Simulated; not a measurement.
# GaN (wurtzite): which axis gives way under pressure?

Cell and atoms of wurtzite GaN are relaxed at set pressures, to see how each axis shrinks. The phase is followed to these pressures whether or not it stays the stable one.

Calculated with an electronic-structure code, PBEsol, PAW files of the set soft_1, cutoff 600 eV, Fermi–Dirac smearing 0.02 eV, k-mesh 10×10×6, no spin polarisation, no spin-orbit coupling.

Reference cell, relaxed at zero pressure with PBEsol (P6_3mc): a = 3.1827 Å, b = 3.1827 Å, c = 5.1856 Å, α = 90.00°, β = 90.00°, γ = 120.00°.

```csv
atom,x,y,z
Ga,0.3333,0.6667,0.0003
Ga,0.6667,0.3333,0.5003
N,0.6667,0.3333,0.1236
N,0.3333,0.6667,0.6236
```

| P (GPa) | a (Å) | c (Å) | c/a |
| --- | --- | --- | --- |
| −4.00 | 3.2065 | 5.2241 | 1.6293 |
| 0.00 | 3.1827 | 5.1856 | 1.6293 |
| 5.00 | 3.1560 | 5.1426 | 1.6295 |
| 10.00 | 3.1321 | 5.1043 | 1.6297 |
| 20.00 | 3.0904 | 5.0379 | 1.6302 |
| 30.00 | 3.0547 | 4.9819 | 1.6309 |

**Question.** Give the linear compressibility of each axis at zero pressure, and the edges at 15.00 GPa, a row left out above.

Least squares with l = l0 + l1 P + l2 P² gives for a: l0 = 3.1832 Å, l1 = −5.511e−3 Å/GPa, l2 = 4.14e−5 Å/GPa², so β = −l1/l0 = 1.731 × 10⁻³ GPa⁻¹ and the withheld edge is 3.1098 Å. The run itself gives 3.1104 Å, so the estimate misses by 0.0006 Å; the fitted rows themselves lie up to 0.0009 Å off the law.

Least squares with l = l0 + l1 P + l2 P² gives for c: l0 = 5.1864 Å, l1 = −8.896e−3 Å/GPa, l2 = 7.01e−5 Å/GPa², so β = −l1/l0 = 1.715 × 10⁻³ GPa⁻¹ and the withheld edge is 5.0687 Å. The run itself gives 5.0695 Å, so the estimate misses by 0.0008 Å; the fitted rows themselves lie up to 0.0014 Å off the law.

The compressibilities add to the volume compressibility, 2β_a + β_c = 5.178 × 10⁻³ GPa⁻¹, or B0 ≈ 193 GPa; a parabola over so wide a range errs a few per cent to the stiff side. The axes shrink nearly alike.

Wall times in the study that this comes from, which may hold more runs than are used here (PBEsol, GaN, 4 atoms, k-mesh 10×10×6, cutoff 600 eV), all on 4 threads of Intel Xeon Platinum 8559C (Emerald Rapids), shared host:

| run | runs | wall time |
| --- | --- | --- |
| cell relaxation | 1 | 8.9 s |
| cell relaxation and bands | 7 | 7.2 to 13 s each |

[Logs are printed without paths, hosts, clocks, repeated set-up lines and the standing remarks that a program may print on its own settings, such as how far it seeks lower states.]
